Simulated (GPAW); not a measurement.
```xyz
7
Lattice="3.687 0.000 0.000 -1.844 3.193 0.000 0.000 0.000 24.018" Properties=species:S:1:pos:R:3 subject="Screening of a field by TaSi2As4 monolayer" method="GPAW, PAW setups; slab in vacuum (and 2 further levels or steps)" program="GPAW 26.7.0" settings_of_one_run="mode pw, cutoff 400 eV, PBE, k mesh (9, 9), fermi-dirac smearing, smearing width 0.05 eV, nbands 200, dipole on, probe 4.8 Å, vac 7 Å, collinear spin, starting moments 0 0 0 1 0 0 0 μB" cost="10 runs, 1.9 h in all on 1 thread of Arm Neoverse V2, shared host (the runs of this entry)" notes="One magnetic start was tried; another order may lie lower. The layer’s cell and atoms come from the relaxation; spin-orbit coupling and temperature are left out." work_function_upper_and_lower_face="4.900 and 4.915 eV" dipole_along_the_normal="8.6e-4 e Å" induced_dipole_per_field="0.790 e Å per V/Å" out_of_plane_polarisability_per_area_alpha_eps_0_a="12.1 Å"
As    0.000    0.000    7.000
Si    0.000    2.129    8.098
As    0.000    2.129   10.480
Ta    0.000    0.000   12.009
As    0.000    2.129   13.538
Si    0.000    2.129   15.920
As    0.000    0.000   17.018
```

[Logs are printed without paths, hosts, clocks, repeated set-up lines and the standing remarks that a program may print on its own settings, such as how far it seeks lower states.]

[Hosts, paths, dates, database ids (printed as entryN), source tags and the programs' standing remarks are cut or masked in the printed files.]
